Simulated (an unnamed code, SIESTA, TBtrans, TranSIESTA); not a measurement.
**Green-function transport: 2 layers of Ca in Na(110), on the host's in-plane sites**

A study of how the conductance of 2 layers of Ca in Na(110), on the host's in-plane sites changes with the level of theory. The current runs along the third cell vector; the first and last atoms are layers of the leads.

Method: PBE, numerical atomic orbitals (DZP), PseudoDojo norm-conserving files converted to PSML; other levels are named step by step, in the first sound run; inputs show where later runs differ, in SIESTA 5.4.2, TranSIESTA 5.4.2, TBtrans 5.4.2 and the unnamed code.

### 1. The starting structure

The cell holds 14 atoms: 12 Na and 2 Ca. Cell: a = 4.200 Å, b = 3.637 Å, c = 42.380 Å, α = 90.0°, β = 90.0°, γ = 54.7°. Regions: left electrode layer, 4 atoms (4 Na); scattering region, 6 atoms (4 Na and 2 Ca); right electrode layer, 4 atoms (4 Na). The structure's axis is c.

Coordinates:

```xyz
14
Lattice="4.2000 0.0000 0.0000 2.1000 2.9698 0.0000 0.0000 0.0000 42.3804" Properties=species:S:1:pos:R:3 pbc="T T T"
Na    0.0000    0.0000    1.4849
Na    2.1000    0.0000    4.4548
Na    0.0000    0.0000    7.4246
Na    2.1000    0.0000   10.3945
Na    0.0000    0.0000   13.3643
Na    2.1000    0.0000   16.3342
Ca    0.0000    0.0000   19.5046
Ca    2.1000    0.0000   22.8758
Na    0.0000    0.0000   26.0462
Na    2.1000    0.0000   29.0161
Na    0.0000    0.0000   31.9859
Na    2.1000    0.0000   34.9558
Na    0.0000    0.0000   37.9256
Na    2.1000    0.0000   40.8955
```

### 2. The electrode

First the electrode alone: a periodic run of one principal layer, saved for the self-energies. Its Fermi level is the reference for all that follows.

The input, ELEC.fdf:

```
SystemLabel ELEC
NumberOfAtoms 4
NumberOfSpecies 2
%block ChemicalSpeciesLabel
  1 11 Na
  2 20 Ca
%endblock ChemicalSpeciesLabel
LatticeConstant 1.0 Ang
%block LatticeVectors
  4.200000 0.000000 0.000000
  2.100000 2.969848 0.000000
  0.000000 0.000000 11.879394
%endblock LatticeVectors
AtomicCoordinatesFormat Ang
%block AtomicCoordinatesAndAtomicSpecies
  0.000000 0.000000 1.484924 1
  2.100000 0.000000 4.454773 1
  0.000000 0.000000 7.424621 1
  2.100000 0.000000 10.394470 1
%endblock AtomicCoordinatesAndAtomicSpecies
XC.Functional GGA
XC.Authors PBE
PAO.BasisSize DZP
PAO.EnergyShift 0.01 Ry
PAO.SplitNorm 0.15
Mesh.Cutoff 300 Ry
ElectronicTemperature 300 K
Spin non-polarized
MaxSCFIterations 200
SCF.MustConverge true
SCF.DM.Tolerance 0.0001
SCF.H.Tolerance 0.001 eV
SCF.Mixer.Method Pulay
SCF.Mixer.Weight 0.05
SCF.Mixer.History 10
WriteMullikenPop 1
%block kgrid.MonkhorstPack
  6 0 0 0.0
  0 8 0 0.0
  0 0 8 0.0
%endblock kgrid.MonkhorstPack
Diag.ParallelOverK true
TS.HS.Save true
TS.DE.Save true
```

Launch:

```console
> OMP_NUM_THREADS=1 mpirun -n 4 siesta ELEC.fdf > dzp.lead.out
```

What it wrote:

```text
[set-up: chosen lines alone; mixer, timer, moment and ruler lines and repeats of a warning are left out throughout]
                           *  WELCOME TO SIESTA  *
reinit: Reading from file ELEC.fdf
reinit: System Label: ELEC
Semicore shell(s) with  8 electrons included in the valence for Na
Semicore shell(s) with  8 electrons included in the valence for Ca
%block PAO.Basis                 # Define Basis set
# WARNING: This information might be incomplete!
Na                    4                    # Species label, number of l-shells
 n=2   0   1                         # n, l, Nzeta
   2.609
   1.000
 n=3   0   2                         # n, l, Nzeta
   8.808      6.635
   1.000      1.000
 n=2   1   1                         # n, l, Nzeta
   3.003
   1.000
 n=3   1   1                         # n, l, Nzeta
   8.808
   1.000
Ca                    4                    # Species label, number of l-shells
 n=3   0   1                         # n, l, Nzeta
   3.189
   1.000
 n=4   0   2                         # n, l, Nzeta
   8.412      6.393
   1.000      1.000
 n=3   1   1                         # n, l, Nzeta
   3.626
   1.000
 n=4   1   1                         # n, l, Nzeta
   8.412
   1.000
%endblock PAO.Basis
siesta: System type = bulk
initatomlists: Number of atoms, orbitals, and projectors:      4    36    32
redata: Spin configuration                          = none
redata: Mesh Cutoff                                 =   300.0000 Ry
redata: Max. number of SCF Iter                     =      200
Total number of electrons:    36.000000
siesta: k-grid: Number of k-points = 223
Attempting to read DM from file... Failed...
InitMesh: MESH = 40 x 36 x 144 = 207360
InitMesh: Mesh cutoff (required, used) =   300.000   330.900 Ry
[...]
iscf     Eharris(eV)        E_KS(eV)     FreeEng(eV)     dDmax    Ef(eV) dHmax(eV)
   scf:    1    -4973.538271    -4972.946011    -4972.950490  0.527511 -3.144149  2.258335
   scf:    2    -4972.965218    -4972.955638    -4972.960117  0.003436 -3.149838  2.123905
   scf:    3    -4973.086410    -4973.026294    -4973.030762  0.051736 -3.238092  0.020508
   scf:    4    -4973.023941    -4973.025205    -4973.029672  0.006914 -3.253671  0.272155
   scf:    5    -4973.027233    -4973.026298    -4973.030767  0.006387 -3.244132  0.001078
mix: Pulay -- inversion failed, > SVD [rank/size] 2 / 4
   scf:    6    -4973.026298    -4973.026298    -4973.030767  0.000025 -3.244096  0.000013
SCF Convergence by DM+H criterion
max |DM_out - DM_in|         :     0.0000252608
max |H_out - H_in|      (eV) :     0.0000128665
SCF cycle converged after 6 iterations
[...]
siesta: E_KS(eV) =            -4973.0263
[...]
Max    0.000003    constrained
[...]
siesta: Final energy (eV):
siesta:  Band Struct. =   -1141.735637
siesta:       Kinetic =    3028.164407
siesta:       Hartree =    2211.871726
siesta:         Edftu =       0.000000
siesta:       Eso     =       0.000000
siesta:    Ext. field =       0.000000
siesta:         Exch. =    -706.290524
siesta:         Corr. =     -40.399094
siesta:     Bulk bias =       0.000000
siesta:   Exch.-corr. =    -746.689618
siesta:  Ion-electron =   -7624.785087
siesta:       Ion-ion =   -1841.587726
siesta:       Ekinion =       0.000000
siesta: D3 dispersion =       0.000000
siesta:         Total =   -4973.026298
siesta:         Fermi =      -3.244096
[...]
WARNING: BASIS_ENTHALPY and BASIS_HARRIS_ENTHALPY files are deprecated. They will be removed in future releases.
[...]
Mulliken Atomic Populations:
Atom #   charge [q] valence [e]  Species
     1    -0.000000    9.000000  Na
     2     0.000000    9.000000  Na
     3    -0.000000    9.000000  Na
     4     0.000000    9.000000  Na
--------------------
 Total    -0.000000
[...]
Job completed
Job completed
```

Wall time 3 s (4 MPI ranks of Arm Neoverse V2, shared host); peak memory 0.74 GiB.

Numbers from this step:

```
free energy                                    : -4973.0308 eV
Fermi energy                                   : -3.244 eV
orbitals                                       : 36
largest coupling past the next principal layer : 0 eV
```

SIESTA lists orbital radii in bohr. The longest on the lead's atoms, 8.81 bohr, is 4.66 Å, so two such orbitals overlap up to 9.32 Å; the nearest atoms of layers two apart are 15.00 Å apart. The projectors of the pseudopotentials let the Hamiltonian reach a little farther than the overlap.

The open system couples each principal layer to its neighbours alone. The stored Hamiltonian has no element past the next layer.

### 3. The junction at zero bias, case PBE, DZP

This step: PBE, numerical atomic orbitals (DZP), PseudoDojo norm-conserving files converted to PSML; open system by non-equilibrium Green functions (TranSIESTA 5.4.2).

The scattering region is made self-consistent with the leads attached; the density comes from a contour in the complex plane, and the charge is free to flow in or out.

The input, DEV.fdf:

```
SystemLabel DEV
NumberOfAtoms 14
NumberOfSpecies 2
%block ChemicalSpeciesLabel
  1 11 Na
  2 20 Ca
%endblock ChemicalSpeciesLabel
LatticeConstant 1.0 Ang
%block LatticeVectors
  4.200000 0.000000 0.000000
  2.100000 2.969848 0.000000
  0.000000 0.000000 42.380413
%endblock LatticeVectors
AtomicCoordinatesFormat Ang
%block AtomicCoordinatesAndAtomicSpecies
  0.000000 0.000000 1.484924 1
  2.100000 0.000000 4.454773 1
  0.000000 0.000000 7.424621 1
  2.100000 0.000000 10.394470 1
  0.000000 0.000000 13.364318 1
  2.100000 0.000000 16.334167 1
  0.000000 0.000000 19.504649 2
  2.100000 0.000000 22.875764 2
  0.000000 0.000000 26.046247 1
  2.100000 0.000000 29.016095 1
  0.000000 0.000000 31.985943 1
  2.100000 0.000000 34.955792 1
  0.000000 0.000000 37.925640 1
  2.100000 0.000000 40.895489 1
%endblock AtomicCoordinatesAndAtomicSpecies
XC.Functional GGA
XC.Authors PBE
PAO.BasisSize DZP
PAO.EnergyShift 0.01 Ry
PAO.SplitNorm 0.15
Mesh.Cutoff 300 Ry
ElectronicTemperature 300 K
Spin non-polarized
MaxSCFIterations 200
SCF.MustConverge true
SCF.DM.Tolerance 0.002
SCF.H.Tolerance 0.03 eV
TS.SCF.DM.Tolerance 0.0001
TS.SCF.H.Tolerance 2.205e-04 Ry
SCF.Mixer.Method Pulay
SCF.Mixer.Weight 0.05
SCF.Mixer.History 10
WriteMullikenPop 1
%block kgrid.MonkhorstPack
  6 0 0 0.0
  0 8 0 0.0
  0 0 2 0.0
%endblock kgrid.MonkhorstPack
%block TS.Elecs
  Left
  Right
%endblock TS.Elecs
%block TS.Elec.Left
  HS ELEC.TSHS
  DM-init bulk
  chemical-potential Left
  semi-inf-direction -A3
  electrode-position 1
  bulk true
  Eta 0.0001 eV
  Out-of-core true
  tbt.Out-of-core false
%endblock TS.Elec.Left
%block TS.Elec.Right
  HS ELEC.TSHS
  DM-init bulk
  chemical-potential Right
  semi-inf-direction +A3
  electrode-position end -1
  bulk true
  Eta 0.0001 eV
  Out-of-core true
  tbt.Out-of-core false
%endblock TS.Elec.Right
%block TS.ChemPots
  Left
  Right
%endblock TS.ChemPots
%block TS.ChemPot.Left
  mu V/2
  contour.eq
    begin
      C-Left
      T-Left
    end
%endblock TS.ChemPot.Left
%block TS.Contour.C-Left
  part circle
  from -80.0 eV + V/2 to -10 kT + V/2
  points 40
  method g-legendre
%endblock TS.Contour.C-Left
%block TS.Contour.T-Left
  part tail
  from prev to inf
  points 10
  method g-fermi
%endblock TS.Contour.T-Left
%block TS.ChemPot.Right
  mu -V/2
  contour.eq
    begin
      C-Right
      T-Right
    end
%endblock TS.ChemPot.Right
%block TS.Contour.C-Right
  part circle
  from -80.0 eV - V/2 to -10 kT - V/2
  points 40
  method g-legendre
%endblock TS.Contour.C-Right
%block TS.Contour.T-Right
  part tail
  from prev to inf
  points 10
  method g-fermi
%endblock TS.Contour.T-Right
TS.Elecs.Neglect.Principal true
TS.Contours.Eq.Pole 2.5 eV
%block TS.Contours.nEq
  neq
%endblock TS.Contours.nEq
%block TS.Contour.nEq.neq
  part line
  from -|V|/2 - 5 kT to |V|/2 + 5 kT
  delta 0.02 eV
  method mid-rule
%endblock TS.Contour.nEq.neq
Diag.ParallelOverK true
SaveElectrostaticPotential true
DM.UseSaveDM true
SolutionMethod transiesta
TS.Voltage 0 eV
TS.SCF.dQ.Converge false
TS.Contours.nEq.Eta 0.005 eV
```

Launch:

```console
> OMP_NUM_THREADS=1 mpirun -n 4 siesta DEV.fdf > dzp.scf0.out
```

What it wrote:

```text
[set-up: chosen lines alone; mixer, timer, moment and ruler lines and repeats of a warning are left out throughout]
                           *  WELCOME TO SIESTA  *
reinit: Reading from file DEV.fdf
reinit: System Label: DEV
Semicore shell(s) with  8 electrons included in the valence for Na
Semicore shell(s) with  8 electrons included in the valence for Ca
# WARNING: This information might be incomplete!
siesta: System type = bulk
initatomlists: Number of atoms, orbitals, and projectors:     14   126   132
redata: Spin configuration                          = none
redata: Mesh Cutoff                                 =   300.0000 Ry
redata: Max. number of SCF Iter                     =      200
Total number of electrons:   128.000000
siesta: k-grid: Number of k-points = 58
Electrode: Left has very few k-points in the semi-infinite direction, at least 20 is recommended.
ts: Voltage                                         =    0.0000 Volts
ts: Electronic temperature                          =  300.000000 K
ts: Solution method                                 =    BTD
ts:           >> Electrodes <<
ts: >> Left
ts:   Semi-infinite direction for electrode         = negative wrt. E3
ts:   Chemical shift                                =    0.000000 eV
ts:   Electronic temperature                        =  300.000000 K
ts:   Bulk H, S in electrode region                 =    T
ts: >> Right
ts:   Semi-infinite direction for electrode         = positive wrt. E3
ts:   Chemical shift                                =    0.000000 eV
ts:   Electronic temperature                        =  300.000000 K
ts:   Bulk H, S in electrode region                 =    T
ts:            >> Residual contour <<
ts:    Number of poles                              =   16
ts:          >> Equilibrium contour <<
 Left principal cell is perfect!
 Right principal cell is perfect!
Attempting to read DM, EDM from TSDE file... Failed...
Attempting to read DM from file... Failed...
transiesta: Initialization run using siesta
InitMesh: MESH = 40 x 36 x 480 = 691200
InitMesh: Mesh cutoff (required, used) =   300.000   330.900 Ry
[...]
iscf     Eharris(eV)        E_KS(eV)     FreeEng(eV)     dDmax    Ef(eV) dHmax(eV)
   scf:    1   -17015.405253   -17021.162086   -17021.181460  0.916693 -3.107783 20.871402
   scf:    2   -16934.400517   -16996.979705   -16996.999629  0.362596 -3.498759 78.298092
   scf:    3   -17025.730609   -17022.593385   -17022.614903  0.238065 -3.159790  4.086407
   scf:    4   -17022.426186   -17022.673409   -17022.693771  0.045251 -3.155446  6.600953
   scf:    5   -17021.023733   -17022.345463   -17022.368116  0.074654 -3.275564 11.054483
   scf:    6   -16982.877020   -17011.194612   -17011.211417  0.287324 -3.077028 54.526169
   scf:    7   -16925.130104   -17000.911659   -17000.930176  0.517144 -3.658498 73.306455
   scf:    8   -17028.123148   -17022.593685   -17022.615876  0.324682 -3.415897 10.264638
   scf:    9   -17013.179952   -17020.446615   -17020.464597  0.156251 -3.301253 25.224870
   scf:   10   -17023.140313   -17021.953876   -17021.972552  0.032386 -3.345900 16.135768
   scf:   11   -17023.317677   -17022.775834   -17022.795502  0.031832 -3.365797  8.097392
   scf:   12   -17019.226881   -17022.092299   -17022.114578  0.123287 -3.430393 14.795762
   scf:   13   -17023.311165   -17022.839205   -17022.861474  0.049253 -3.416816  6.815492
   scf:   14   -17021.793415   -17022.774813   -17022.794793  0.072158 -3.389098  7.827790
   scf:   15   -17022.929361   -17022.855743   -17022.875998  0.005366 -3.391544  6.525678
   scf:   16   -17023.082325   -17022.990407   -17023.011389  0.013948 -3.398471  3.361834
   scf:   17   -17023.051271   -17023.026853   -17023.048196  0.008458 -3.402105  1.695413
   scf:   18   -17023.033505   -17023.038659   -17023.060366  0.010702 -3.406654  0.282554
   scf:   19   -17023.005623   -17023.029223   -17023.050623  0.009290 -3.404639  1.523137
   scf:   20   -17023.042138   -17023.038496   -17023.060104  0.005936 -3.406997  0.385878
   scf:   21   -17023.039246   -17023.038967   -17023.060612  0.001253 -3.407774  0.180499
   scf:   22   -17023.039069   -17023.039025   -17023.060684  0.000349 -3.408137  0.120197
   scf:   23   -17023.039069   -17023.039054   -17023.060727  0.000384 -3.408398  0.061731
   scf:   24   -17023.039046   -17023.039059   -17023.060743  0.000376 -3.408824  0.003907
SCF Convergence by DM+H criterion
max |DM_out - DM_in|         :     0.0003760413
max |H_out - H_in|      (eV) :     0.0039068316
SCF cycle converged after 24 iterations
[...]
*  WELCOME TO TRANSIESTA  *
[...]
transiesta: Initializing bulk DM in electrodes.
[...]
transiesta: Charge distribution, target =    128.00000
Total charge                  [Q]  :    127.99952
Device                        [D]  :     55.86007
Left                          [E1] :    35.85416
Left                 / device [C1] :     0.14265
Right                         [E2] :    35.85416
Right                / device [C2] :     0.14265
Other                         [O]  :      0.14584
Excess charge                [dQ]  : -4.75515E-04
[... further lines left out ...]
ts-q:    55.859    35.854     0.153    35.854     0.146  0.125E-01
ts-scf:    6   -19856.346391   -19856.886378   -19856.886378  0.012031 -3.408824  0.609505
ts-q:    55.859    35.854     0.148    35.854     0.153  0.136E-01
ts-scf:    7   -19856.890598   -19856.890900   -19856.890900  0.003036 -3.408824  0.480353
ts-q:    55.857    35.854     0.148    35.854     0.148  0.746E-02
ts-scf:    8   -19856.784789   -19856.838808   -19856.838808  0.002072 -3.408824  0.197228
ts-q:    55.854    35.854     0.144    35.854     0.139 -0.832E-02
ts-scf:    9   -19856.514953   -19856.679811   -19856.679811  0.002433 -3.408824  0.367374
ts-q:    55.860    35.854     0.144    35.854     0.150  0.822E-02
ts-scf:   10   -19856.841091   -19856.761860   -19856.761860  0.005133 -3.408824  0.413957
ts-q:    55.859    35.854     0.147    35.854     0.147  0.721E-02
ts-scf:   11   -19856.744833   -19856.753841   -19856.753841  0.001137 -3.408824  0.153396
ts-q:    55.857    35.854     0.144    35.854     0.144 -0.167E-02
ts-scf:   12   -19856.623309   -19856.689720   -19856.689720  0.001521 -3.408824  0.043467
ts-q:    55.857    35.854     0.145    35.854     0.144  0.222E-03
ts-scf:   13   -19856.718884   -19856.704155   -19856.704155  0.000533 -3.408824  0.085381
ts-q:    55.857    35.854     0.143    35.854     0.143 -0.286E-02
ts-scf:   14   -19856.658505   -19856.681744   -19856.681744  0.000694 -3.408824  0.051341
ts-q:    55.856    35.854     0.143    35.854     0.143 -0.297E-02
ts-scf:   15   -19856.679996   -19856.680883   -19856.680883  0.000047 -3.408824  0.057841
ts-q:    55.857    35.854     0.144    35.854     0.144 -0.166E-03
ts-scf:   16   -19856.722972   -19856.701667   -19856.701667  0.000448 -3.408824  0.001281
ts-q:    55.857    35.854     0.144    35.854     0.144 -0.178E-03
ts-scf:   17   -19856.701587   -19856.701628   -19856.701628  0.000008 -3.408824  0.000944
SCF Convergence by DM+H criterion
max |DM_out - DM_in|         :     0.0000076034
max |H_out - H_in|      (eV) :     0.0009442627
     Q(TS) - Q(dev)          :    -0.0001782193
SCF cycle converged after 17 iterations
[...]
siesta: E_KS(eV) =           -17023.1478
[...]
Max    0.085600    constrained
[...]
Max    0.065989    constrained
[...]
transiesta: Charge distribution, target =    128.00000
Total charge                  [Q]  :    127.99982
Device                        [D]  :     55.85732
Left                          [E1] :    35.85416
Left                 / device [C1] :     0.14417
Right                         [E2] :    35.85416
Right                / device [C2] :     0.14417
Other                         [O]  :      0.14584
Excess charge                [dQ]  : -1.78219E-04
[...]
siesta: Final energy (eV):
siesta:  Band Struct. =   -3988.846735
siesta:       Kinetic =    9790.326120
siesta:       Hartree =    7141.462250
siesta:         Edftu =       0.000000
siesta:       Eso     =       0.000000
siesta:    Ext. field =       0.000000
siesta:         Exch. =   -2486.289265
siesta:         Corr. =    -147.877541
siesta:     Bulk bias =       0.000000
siesta:   Exch.-corr. =   -2634.166806
siesta:  Ion-electron =  -24784.520201
siesta:       Ion-ion =   -6536.249210
siesta:       Ekinion =       0.000000
siesta: D3 dispersion =       0.000000
siesta:         Total =  -17023.147847
ts:         E-dN  =       0.000000
ts:     Band Stru =   -1691.257985
ts:       Kinetic =    3733.971917
ts:      Ion-elec =  -21561.719778
ts:         Total =  -19856.701628
siesta:         Fermi =      -3.408824
siesta: Atomic forces (eV/Ang):
siesta:      1   -0.000000    0.000000    0.069958
siesta:      2   -0.000000   -0.000000   -0.014050
siesta:      3    0.000000    0.000000   -0.056521
siesta:      4   -0.000000   -0.000000    0.085600
siesta:      5   -0.000000    0.000000   -0.065989
siesta:      6    0.000000    0.000000   -0.012140
siesta:      7    0.000000   -0.000000    0.038108
siesta:      8    0.000000   -0.000000   -0.038100
siesta:      9    0.000000    0.000000    0.012178
siesta:     10   -0.000000    0.000000    0.065954
siesta:     11   -0.000000   -0.000000   -0.085566
siesta:     12    0.000000    0.000000    0.056501
siesta:     13   -0.000000   -0.000000    0.014032
siesta:     14   -0.000000   -0.000000   -0.069976
siesta: ----------------------------------------
siesta:    Tot    0.000000    0.000000   -0.000010
[...]
WARNING: BASIS_ENTHALPY and BASIS_HARRIS_ENTHALPY files are deprecated. They will be removed in future releases.
[...]
Mulliken Atomic Populations:
Atom #   charge [q] valence [e]  Species
     1    -0.000000    9.000000  Na
     2     0.000000    9.000000  Na
     3     0.000463    8.999537  Na
     4     0.000371    8.999629  Na
     5    -0.030983    9.030983  Na
     6    -0.027549    9.027549  Na
     7     0.057779    9.942221  Ca
     8     0.057783    9.942217  Ca
     9    -0.027556    9.027556  Na
    10    -0.030967    9.030967  Na
    11     0.000374    8.999626  Na
    12     0.000463    8.999537  Na
    13    -0.000000    9.000000  Na
    14     0.000000    9.000000  Na
--------------------
 Total     0.000178
[...]
Job completed
Job completed
```

Run time: 31 s. Hardware: 4 MPI ranks; peak memory 0.93 GiB.

Numbers from this step:

```
orbitals                         : 126
excess charge of the open region : -1.78e-4 e
```

The open region is not held to a fixed charge; it ends 1.8e-4 electron under neutrality, which is small.

(Continued in part 2 of 5.)

[Logs are printed without paths, hosts, clocks, repeated set-up lines and the standing remarks that a program may print on its own settings, such as how far it seeks lower states.]

[Hosts, paths, dates, database ids (printed as entryN), source tags and the programs' standing remarks are cut or masked in the printed files.]

[The hand estimate by Mott's formula is printed only where it lies within 25 % of the full integral.]
